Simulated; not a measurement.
## Quasiparticle gap of P (honeycomb bilayer)

How far does one-shot GW move the PBE gap of P (honeycomb bilayer)?

Method: PBE, then G0W0 on it, plane waves, PAW.

## 1. Starting point

The cell holds 4 atoms: 4 P. Cell: a = 3.280 Å, b = 3.280 Å, c = 38.800 Å, α = 90.0°, β = 90.0°, γ = 120.0°. Regions: layer 1 (P-hc), 2 atoms (2 P); layer 2 (P-hc), 2 atoms (2 P). Vacuum lies along c.

The start is a generated structure, not a measured one. At the settings of the band run the largest force is still 0.11 eV/Å. The Coulomb interaction is cut off across the vacuum.

## 2. Relaxation

A relaxation at this level of theory: leftover forces would pass straight into the levels.

This step: DFT, PBE-D3(BJ), plane waves, PAW; PAW set soft_1.

The input, input.yaml:

```yaml
crystal:
  lattice:
    - [3.28, 0.0, 0.0]
    - [-1.64, 2.8405633244, 0.0]
    - [0.0, 0.0, 38.8]
  atoms:
    - { symbol: P, position: [0.3333333333, 0.6666666667, 0.4574742268] }
    - { symbol: P, position: [0.6666666667, 0.3333333333, 0.4255154639] }
    - { symbol: P, position: [0.3333333333, 0.6666666667, 0.5744845361] }
    - { symbol: P, position: [0.6666666667, 0.3333333333, 0.5425257732] }
  periodic: [true, true, false]
kpoints:
  mp_grid: { grid: [9, 9, 1] }
hamiltonian:
  xc: pbe
  dispersion: d3bj
  pseudopotentials: { kind: paw, paw: { folder: soft_1 } }
scf:
  occupations: { method: fermi_dirac, width: 0.02 }
relax:
  f_tol: 0.01
  max_steps: 100
  cell: {}
```

Command:

```sh
$ dft run input.yaml --threads 3 --pin off --max-ram 92160MiB --backend cuda --events-out ev --progress --plain --runs-dir out --devices 1 --max-vram 13GiB
```

Numbers of over 12 decimals in the logs are rounded to 6 here.

What it wrote:

```text
GPUs: using 1 of 1 available (devices: 1).
Engine: dft, x86_64-unknown-linux-gnu
Pseudopotentials: kind: paw
Pseudopotential: P, paw, valence charge 5, recommended cutoff 420 eV (normal), soft_1/P.paw
Functional definition: PBE
  parameter kappa = 0.804
  parameter beta = 0.066725
  exchange = pbe_x(kappa = kappa, mu = beta*pi^2/3)
  correlation = pbe_c(beta = beta)
device memory: the entry about to start is reckoned to put 1.4 GiB on a device that reports 66.2 GiB free (of which the cap on the GPU budget leaves the run 13.0 GiB)
GPU FFT provider: cuFFT
GPU libraries: cuBLAS 13.8.2, cuFFT 12.4.0, cuSOLVER 12.3.4
Crystal: 4 atoms, lattice volume = 361.501 Å³
Basis set: ecut = 420 eV, 7185 PW (Γ), exchange–correlation on 48×48×540 points (8 copies of the dense FFT grid, shifted against one another)
Bands: 14, of which v1, the nominal top of the filled ones, is band 10 counted from 1 (9 counted from 0)
Symmetry: 12 space group operations
Space group: P-3m1 (ITA 164), of the structure as read, at distance tolerance 7.1e-5 Å
k-points: 12 of 81
Non-local potential: P, projectors of the file, l = 0: 2, l = 1: 2, l = 2: 1
PAW form: soft (Blöchl's): semilocal exchange-correlation on the pseudo side does not see the compensation charge
PAW one-centre angular grid: P, 110 points (default); XC on 64 Gauss nodes
Initial density: superposition of atomic densities (neutral atoms: chi_scale 0, normalization atom)
Initial wavefunctions: pseudopotential atomic-orbital guess
GPU buffer pool allocated for 155520 grid points (all kernels)
GPU transforms: local potential and band sums: pruned to the plane-wave sphere, on 24×24×270
Functional: x = pbe(κ = 0.804, μ = 0.219515), c = pbe(β = 0.066725)
SCF iter   1: F=—  HF=-3023.852131 eV  |F-HF|=—  |Δ(HF+E_count)|=         —  Δρ=1.77e-2  dr2=8.36e-1  ethr=3.10e-3  ⟨swp⟩=16.0  Hψ=2089  notcnv=0
preconditioner: auto → Resta (q_TF=auto, 1.684 Å⁻¹)  ε∞=2.0  [insulator: Δε(μ)=1.176 eV  Ē_g=8.859 eV  σ=0.020 eV  W_gap=1.00  n_scr=20 (ndim 8)  ℏωp=8.7 eV  f_vac=0.729  D(μ)=0.00/eV (n_scr^D=0)  ε∞_Penn≈2.0  vacuum switching on, ρ_ref=5.7e-3 e/Å³]
SCF iter   2: F=—  HF=-3023.693209 eV  |F-HF|=—  |Δ(HF+E_count)|=   1.59e-1  Δρ=9.14e-3  dr2=2.19e-1  ethr=3.10e-3  ⟨swp⟩=1.2  Hψ=266  notcnv=0
SCF iter   3: F=—  HF=-3023.666047 eV  |F-HF|=—  |Δ(HF+E_count)|=   2.72e-2  Δρ=1.61e-3  dr2=5.14e-2  ethr=1.10e-3  ⟨swp⟩=3.6  Hψ=403  notcnv=0
SCF iter   4: F=—  HF=-3023.658244 eV  |F-HF|=—  |Δ(HF+E_count)|=   7.80e-3  Δρ=8.99e-4  dr2=3.23e-3  ethr=2.57e-4  ⟨swp⟩=3.1  Hψ=342  notcnv=0
SCF iter   5: F=—  HF=-3023.660189 eV  |F-HF|=—  |Δ(HF+E_count)|=   1.94e-3  Δρ=1.02e-3  dr2=6.33e-3  ethr=1.61e-5  ⟨swp⟩=4.0  Hψ=489  notcnv=0
SCF iter   6: F=—  HF=-3023.657781 eV  |F-HF|=—  |Δ(HF+E_count)|=   2.41e-3  Δρ=9.13e-5  dr2=1.03e-4  ethr=1.61e-5  ⟨swp⟩=3.6  Hψ=440  notcnv=0
SCF iter   7: F=—  HF=-3023.657849 eV  |F-HF|=—  |Δ(HF+E_count)|=   6.80e-5  Δρ=3.45e-5  dr2=1.69e-5  ethr=5.13e-7  ⟨swp⟩=3.6  Hψ=386  notcnv=0
SCF iter   8: F=—  HF=-3023.657867 eV  |F-HF|=—  |Δ(HF+E_count)|=   1.77e-5  Δρ=7.34e-6  dr2=3.59e-7  ethr=8.44e-8  ⟨swp⟩=2.6  Hψ=287  notcnv=0
SCF iter   9: F=-3023.657867 eV  HF=-3023.657867 eV  |F-HF|=6.82e-9  |Δ(HF+E_count)|=   1.05e-7  Δρ=1.41e-6  dr2=1.11e-8  ethr=5.00e-10  ⟨swp⟩=7.8  Hψ=942  notcnv=0
SCF 1 converged in 9 iterations: F = -3023.657867 eV  dr2 = 1.11e-8
  greatest PAW one-centre occupation: 0.816 electrons in one spin orbital (limit 2), on the P atom at site 2 (counted from 0), in its partial waves of l = 0
relax step   1: F+E_penalty+E_count = -3023.65786658 eV  Δ(F+E_penalty+E_count) = +0.000e0 eV  max|allowed force component| = 2.752e-2 eV/Å  Δτ_max = 0.0000 Å  P = -1.419 N/m  Ω = 361.501 Å³  fix = [c, alpha, beta]  reactions: c -0.000 N/m  (9 SCF iters, dr2 threshold 1.00e-7 eV, accepted)
[...]
relax step   2: F+E_penalty+E_count = -3023.65856076 eV  Δ(F+E_penalty+E_count) = -6.942e-4 eV  max|allowed force component| = 2.815e-1 eV/Å  Δτ_max = 0.1901 Å  P = +0.048 N/m  Ω = 355.188 Å³  energy of the carried Pulay correction = +5.306e-5 eV  fix = [c, alpha, beta]  reactions: c +0.000 N/m  (7 SCF iters, dr2 threshold 4.00e-7 eV, accepted)
[...]
relax step   3: F+E_penalty+E_count = -3023.66825635 eV  Δ(F+E_penalty+E_count) = -9.696e-3 eV  max|allowed force component| = 4.659e-2 eV/Å  Δτ_max = 0.1315 Å  P = -0.037 N/m  Ω = 355.708 Å³  energy of the carried Pulay correction = +4.865e-5 eV  fix = [c, alpha, beta]  reactions: c -0.000 N/m  (6 SCF iters, dr2 threshold 4.00e-7 eV, accepted)
[...]
relax step   4: F+E_penalty+E_count = -3023.66890595 eV  Δ(F+E_penalty+E_count) = -6.496e-4 eV  max|allowed force component| = 2.163e-2 eV/Å  Δτ_max = 0.0305 Å  P = -0.094 N/m  Ω = 356.379 Å³  energy of the carried Pulay correction = +4.298e-5 eV  fix = [c, alpha, beta]  reactions: c -0.000 N/m  (6 SCF iters, dr2 threshold 1.36e-7 eV, accepted)
[...]
relax step   5: F+E_penalty+E_count = -3023.66899086 eV  Δ(F+E_penalty+E_count) = -8.491e-5 eV  max|allowed force component| = 1.083e-3 eV/Å  Δτ_max = 0.0051 Å  P = -0.030 N/m  Ω = 356.043 Å³  energy of the carried Pulay correction = +4.582e-5 eV  fix = [c, alpha, beta]  reactions: c -0.000 N/m  (6 SCF iters, dr2 threshold 2.92e-8 eV, accepted)
[...]
relax step   6: F+E_penalty+E_count = -3023.66894794 eV  Δ(F+E_penalty+E_count) = +4.292e-5 eV  max|allowed force component| = 1.068e-3 eV/Å  Δτ_max = 0.0000 Å  P = -0.031 N/m  Ω = 356.043 Å³  fix = [c, alpha, beta]  reactions: c -0.000 N/m  stress off target by 3.09e-2 N/m on what of the cell is left free  SCF on the basis re-selected at this cell (its energy is not comparable with the rows above)  (6 SCF iters)
basis re-selected at this cell: Δ(F+E_penalty+E_count) = +4.292e-5 eV, ΔP = -0.001 N/m vs the last step (what re-selecting the basis moved, of the pressure what is left beyond the Pulay correction that the steps carried, after the strain that the cell walked since its last selection, with what the two solves' SCF thresholds leave and, on support functions, any second-order correction that the steps lacked; it is no m [...]
SCF converged after 6 iterations
Free energy (F): -3023.668948 eV
Harris-Foulkes:  -3023.668948 eV  (|F-HF|=2.55e-11)
Internal energy: -3023.668948 eV  (E = F + TS)
E sigma→0 (E₀):  -3023.668948 eV
Fermi energy:    -5.013983 eV
--- Per-component energies (eV) ---
  E_band       = -228.682606
  E_kinetic    = 272.069903
  E_local      = -27929.130668  (includes V_loc(G=0)·N_el)
  E_nonlocal   = 130.800638
  E_hartree    = 13785.069004
  E_xc         = -289.838252
  E_vxc        = -241.691703  (∫ρ·V_xc dr)
  E_paw        = -2232.685137  (= ΣΔE_a)
  E_vpaw       = -30.868831  (= ΣTr[D̂ρ^β])
  E_aug_tail   = -0.000001  (compensation charges beyond the density's cutoff)
  E_ewald      = 13241.140164
  E_disp       = -1.094599  (pairwise vdW)
  E_smearing   = -0.000000  (= −TS)
  E_closure    = -0.000000  (closes the sum)
  Σ components = -3023.668948   (vs F -3023.668948, Δ=0.00e0)
--- Forces (eV/Å), atoms counted from 1 ---
  atom   1  P      0.00000000    -0.00000000     0.00106783
  atom   2  P      0.00000000     0.00000000    -0.00056230
  atom   3  P     -0.00000000    -0.00000000     0.00056230
  atom   4  P     -0.00000000     0.00000000    -0.00106783
  max |Σ_I F_I| component: 3.70e-17 eV/Å
--- 2D stress c σ (N/m, compression-positive) ---
       -0.030922      -0.000000      -0.000000
       -0.000000      -0.030922      -0.000000
       -0.000000      -0.000000      -0.000000
  P = ½ c Tr σ = -0.0309 N/m
--- Band table (eV; the first three rows and the last of 12) ---
  k-point 0: bands = [... 6 lower, -6.2695, -6.2147, -6.2147, -5.5881, -2.2290, -2.2290, -2.2136, -2.2048]
  k-point 1: bands = [... 6 lower, -7.2123, -6.6972, -6.6363, -5.5137, -2.7576, -2.6925, -1.7076, -1.6621]
  k-point 2: bands = [... 6 lower, -7.4698, -7.4017, -6.8692, -5.5772, -3.7651, -3.5340, -1.0399, -0.9557]
  k-point 11: bands = [... 6 lower, -8.3237, -8.3237, -7.6472, -7.6472, -4.5641, -3.6610, -1.2993, -1.2993]
--- Relaxed structure (5 steps of the walk, 5 accepted, 1 SCFs on fresh bases) ---
  F+E_penalty+E_count = -3023.66894794 eV   max|allowed force component| = 1.068e-3 eV/Å   (the final SCF, on the basis selected at the relaxed cell)
  cell:  # Å, volume = 356.0430 Å³
    - [3.255143, 0.0, 0]
    - [-1.627571, 2.819036, 0]
    - [0, 0, 38.8]
  atoms:
    - { symbol: P, position: [0.333333, 0.666667, 0.459787] }
    - { symbol: P, position: [0.666667, 0.333333, 0.427704] }
    - { symbol: P, position: [0.333333, 0.666667, 0.572296] }
    - { symbol: P, position: [0.666667, 0.333333, 0.540213] }
```

Elapsed: 16 s, on 1 × NVIDIA H100 80GB HBM3 (shared by 6 runs) with 3 threads of AMD EPYC 7R13 (Zen 3), shared host; peak memory 0.95 GiB.

The steps of the relaxation:

| step | energy less that of the first step (eV) | largest force component (eV/Å) | volume (Å³) |
| --- | --- | --- | --- |
| 1 | 0.0000 | 0.0275 | 361.50 |
| 2 | -0.0007 | 0.2815 | 355.19 |
| 3 | -0.0104 | 0.0466 | 355.71 |
| 4 | -0.0110 | 0.0216 | 356.38 |
| 5 | -0.0111 | 0.0011 | 356.04 |
| 6* | -0.0111 | 0.0011 | 356.04 |

Relaxation steps marked * repeat the geometry before them on a plane-wave basis chosen anew for their cell, so energy and pressure can jump there.

Forces are held to the 12 operations that the run works with; a distortion that breaks them can't arise in this run.

| cell as run | before | after | change |
| --- | --- | --- | --- |
| a (Å) | 3.280 | 3.255 | -0.8 % |
| b (Å) | 3.280 | 3.255 | -0.8 % |

The atoms that moved most (Å, along periodic axes as changes of fractional coordinates times the final cell, across vacuum about the mean position):

| atom | dx | dy | dz | length |
| --- | --- | --- | --- | --- |
| P1 | 0.000 | 0.000 | 0.090 | 0.090 |
| P4 | 0.000 | 0.000 | -0.090 | 0.090 |
| P3 | 0.000 | 0.000 | -0.085 | 0.085 |
| P2 | 0.000 | 0.000 | 0.085 | 0.085 |

## 3. Bands along the symmetry lines

The cheap functional maps the bands first; the places of the edges decide which points the dearer methods must see.

This step: DFT, PBE, plane waves, PAW; PAW set soft_1.

The cell differs from the one that the last finished run ended in (c 38.800 → 34.400 Å).

The input, input.yaml:

```yaml
crystal:
  lattice:
    - [3.2551426215, 0.0, 0.0]
    - [-1.6275713108, 2.8190362032, 0.0]
    - [0.0, 0.0, 34.4]
  atoms:
    - { symbol: P, position: [0.3333333333, 0.6666666667, 0.4546438761] }
    - { symbol: P, position: [0.6666666667, 0.3333333333, 0.4184564772] }
    - { symbol: P, position: [0.3333333333, 0.6666666667, 0.5815435228] }
    - { symbol: P, position: [0.6666666667, 0.3333333333, 0.5453561239] }
  periodic: [true, true, false]
kpoints:
  mp_grid: { grid: [6, 6, 1] }
  band_path:
    path:
      - [0, 0, 0]
      - [0.5, 0, 0]
      - [0.3333333333333, 0.3333333333333, 0]
      - [0, 0, 0]
    npoints: 10
hamiltonian:
  xc: pbe
  pseudopotentials: { kind: paw, paw: { folder: soft_1 } }
scf:
  occupations: { method: fermi_dirac, width: 0.02 }
  n_extra_bands: 5
output:
  eigenvalues: true
  forces: true
  stress: true
  write_density: true
  write_potential: true
  elf: true
  volumetric_format: npy
```

What it wrote:

```text
[...]
GPUs: using 1 of 1 available (devices: 1).
[...]
GPU FFT provider: cuFFT
GPU libraries: cuBLAS 13.8.2, cuFFT 12.4.0, cuSOLVER 12.3.4
Crystal: 4 atoms, lattice volume = 315.667 Å³
Basis set: ecut = 420 eV, 6283 PW (Γ), exchange–correlation on 48×48×480 points (8 copies of the dense FFT grid, shifted against one another)
Bands: 15, of which v1, the nominal top of the filled ones, is band 10 counted from 1 (9 counted from 0)
Symmetry: 12 space group operations
[...]
k-points: 7 of 36
[...]
GPU buffer pool allocated for 138240 grid points (all kernels)
[...]
SCF iter   1: F=—  HF=-3022.733799 eV  |F-HF|=—  |Δ(HF+E_count)|=         —  Δρ=1.92e-2  dr2=8.74e-1  ethr=3.10e-3  ⟨swp⟩=16.6  Hψ=1358  notcnv=0
[...]
SCF iter   8: F=-3022.525950 eV  HF=-3022.525950 eV  |F-HF|=3.88e-9  |Δ(HF+E_count)|=   1.01e-7  Δρ=3.41e-6  dr2=4.78e-8  ethr=5.00e-10  ⟨swp⟩=21.7  Hψ=1438  notcnv=0
SCF 1 converged in 8 iterations: F = -3022.525950 eV  dr2 = 4.78e-8
[...]
NSCF: frozen V_eff on 31 k-points, pencils in batches of 32, up to order 68
SCF converged after 8 iterations
Free energy (F): -3022.525950 eV
[...]
Internal energy: -3022.525950 eV  (E = F + TS)
E sigma→0 (E₀):  -3022.525950 eV
Fermi energy:    -5.012939 eV
[...]
--- Forces (eV/Å), atoms counted from 1 ---
  atom   1  P      0.00000000     0.00000000    -0.10923139
  atom   2  P     -0.00000000     0.00000000    -0.04941221
  atom   3  P      0.00000000    -0.00000000     0.04941221
  atom   4  P     -0.00000000    -0.00000000     0.10923139
  max |Σ_I F_I| component: 5.55e-17 eV/Å
--- 2D stress c σ (N/m, compression-positive) ---
        2.223968       0.000000       0.000000
        0.000000       2.223968       0.000000
        0.000000       0.000000       0.000000
  P = ½ c Tr σ = 2.2240 N/m
--- Band table (eV; the first three rows and the last of 7) ---
  k-point 0: bands = [... 6 lower, -6.2621, -6.2073, -6.2073, -5.5836, -2.2235, -2.2235, -2.2071, -2.1993, ... 1 higher]
  k-point 1: bands = [... 6 lower, -7.0752, -7.0625, -7.0102, -5.4874, -3.2511, -3.1276, -1.3066 (-1.3066°), -1.1805, ... 1 higher]
  k-point 2: bands = [... 6 lower, -8.0960, -8.0240, -6.6446, -6.4064, -4.4635, -3.8930, -2.2334, -1.7274, ... 1 higher]
  k-point 6: bands = [... 6 lower, -8.3187, -8.3187, -7.6417, -7.6417, -4.5600, -3.6563, -1.2952, -1.2952, ... 1 higher]
  ° read free of the cell's end (the report's vacuum.weakly_bound_levels)
```

Elapsed: 9.9 s, on 1 × NVIDIA H100 80GB HBM3 (shared by 6 runs) with 3 threads; peak memory 0.97 GiB; 5.7 s of CPU time.

Reading the cycles: dr2 is the Hartree energy of the density residual (eV), the measure of convergence; HF is the Harris–Foulkes estimate of the energy, which meets the free energy F at convergence.

This step gave:

```yaml
filled_bands: 10
gap: 0.9186 eV
valence_top_at: k = (0.100, 0.100, 0.000)
conduction_bottom_at: K
least_direct_gap: 1.701 eV
cell_height: 34.4 Å
thickness_between_outer_atoms: 5.610 Å
ionisation_potential_top_face: 5.479 eV
electron_affinity_top_face: 4.560 eV
```

The gap is indirect, with the least direct gap 0.78 eV higher.

The electronic bands at the labelled points (eV, zero at the top of the highest nominally filled band):

| point | band 7 | band 8 | band 9 | band 10 | band 11 | band 12 | band 13 | band 14 |
| --- | --- | --- | --- | --- | --- | --- | --- | --- |
| Γ | -0.78 | -0.73 | -0.73 | -0.10 | 3.26 | 3.26 | 3.27 | 3.28 |
| halfway | -2.17 | -2.10 | -1.29 | -0.21 | 1.49 | 1.80 | 4.21 | 4.51 |
| M | -3.00 | -2.93 | -2.46 | -1.85 | 1.19 | 1.34 | 2.40 | 3.47 |
| halfway | -3.64 | -2.93 | -2.39 | -1.79 | 2.01 | 2.29 | 3.38 | 3.82 |
| K | -2.84 | -2.84 | -2.16 | -2.16 | 0.92 | 1.82 | 4.18 | 4.18 |
| halfway | -3.49 | -3.40 | -1.15 | -0.30 | 2.76 | 3.10 | 3.35 | 3.80 |
| Γ | -0.78 | -0.73 | -0.73 | -0.10 | 3.26 | 3.26 | 3.27 | 3.28 |

Electrostatic potential energy in the ca plane at fractional y = 0.333, with atoms of P within 0.2 Å of it. With pseudopotentials it is smooth inside the atoms' cores, unlike the true potential.

Values in eV, 5 rows by 16 columns, each cell a mean:
```
  0   0   0   0  -8 -33 -11  -3  -3 -27 -20  -4  -1   0   0   0
  0   0   0   0 -16 -52 -18  -2  -4 -46 -35  -3  -1   0   0   0
  0   0   0   0  -8 -35 -11  -3  -3 -28 -21  -4  -1   0   0   0
  0   0   0   0  -2  -7 -11  -5  -1  -5  -9  -9  -1   0   0   0
  0   0   0   0  -2  -6 -11  -5  -1  -5  -9  -9  -1   0   0   0
```
Columns run along c (16.0 Å, from fractional 0.26 to 0.73 of the cell; values clipped at the 3rd and 97th percentile), rows up along a (3.3 Å). Atoms in or near the plane, at fractional coordinates: P at (0.42, 0.67), P at (0.55, 0.67).

ELF in the ca plane at fractional y = 0.333, with atoms of P within 0.2 Å of it. It is the smooth field of the valence electrons, not physical close to the nuclei.

Values, 5 rows by 16 columns, each cell a mean:
```
0.00 0.00 0.04 0.48 0.88 0.65 0.59 0.20 0.45 0.74 0.67 0.35 0.11 0.01 0.00 0.00
0.00 0.00 0.10 0.72 0.96 0.16 0.41 0.06 0.63 0.47 0.34 0.15 0.02 0.00 0.00 0.00
0.00 0.00 0.04 0.50 0.89 0.64 0.59 0.20 0.46 0.73 0.66 0.35 0.12 0.01 0.00 0.00
0.00 0.00 0.00 0.07 0.29 0.47 0.64 0.60 0.13 0.39 0.60 0.68 0.49 0.07 0.00 0.00
0.00 0.00 0.00 0.06 0.26 0.45 0.63 0.61 0.12 0.36 0.59 0.69 0.51 0.07 0.00 0.00
```
Columns run along c (16.0 Å, from fractional 0.26 to 0.73 of the cell), rows up along a (3.3 Å). Atoms in or near the plane, at fractional coordinates: P at (0.42, 0.67), P at (0.55, 0.67).

(Part 1 of 2 ends here.)

[Paths, hosts, dates, memory and timing lines, banners, echoed tables and standing remarks are left out of the program output.]

[Logs are printed without paths, hosts, clocks, repeated set-up lines and the standing remarks that a program may print on its own settings, such as how far it seeks lower states.]

[Runs of the session that timed out or met a known fault of the program may be left out.]

[Cells called generated may have been cut or substituted from an entry of the Crystallography Open Database or the Materials Project.]

[Hosts, paths, dates, database ids (printed as entryN), source tags and the programs' standing remarks are cut or masked in the printed files.]
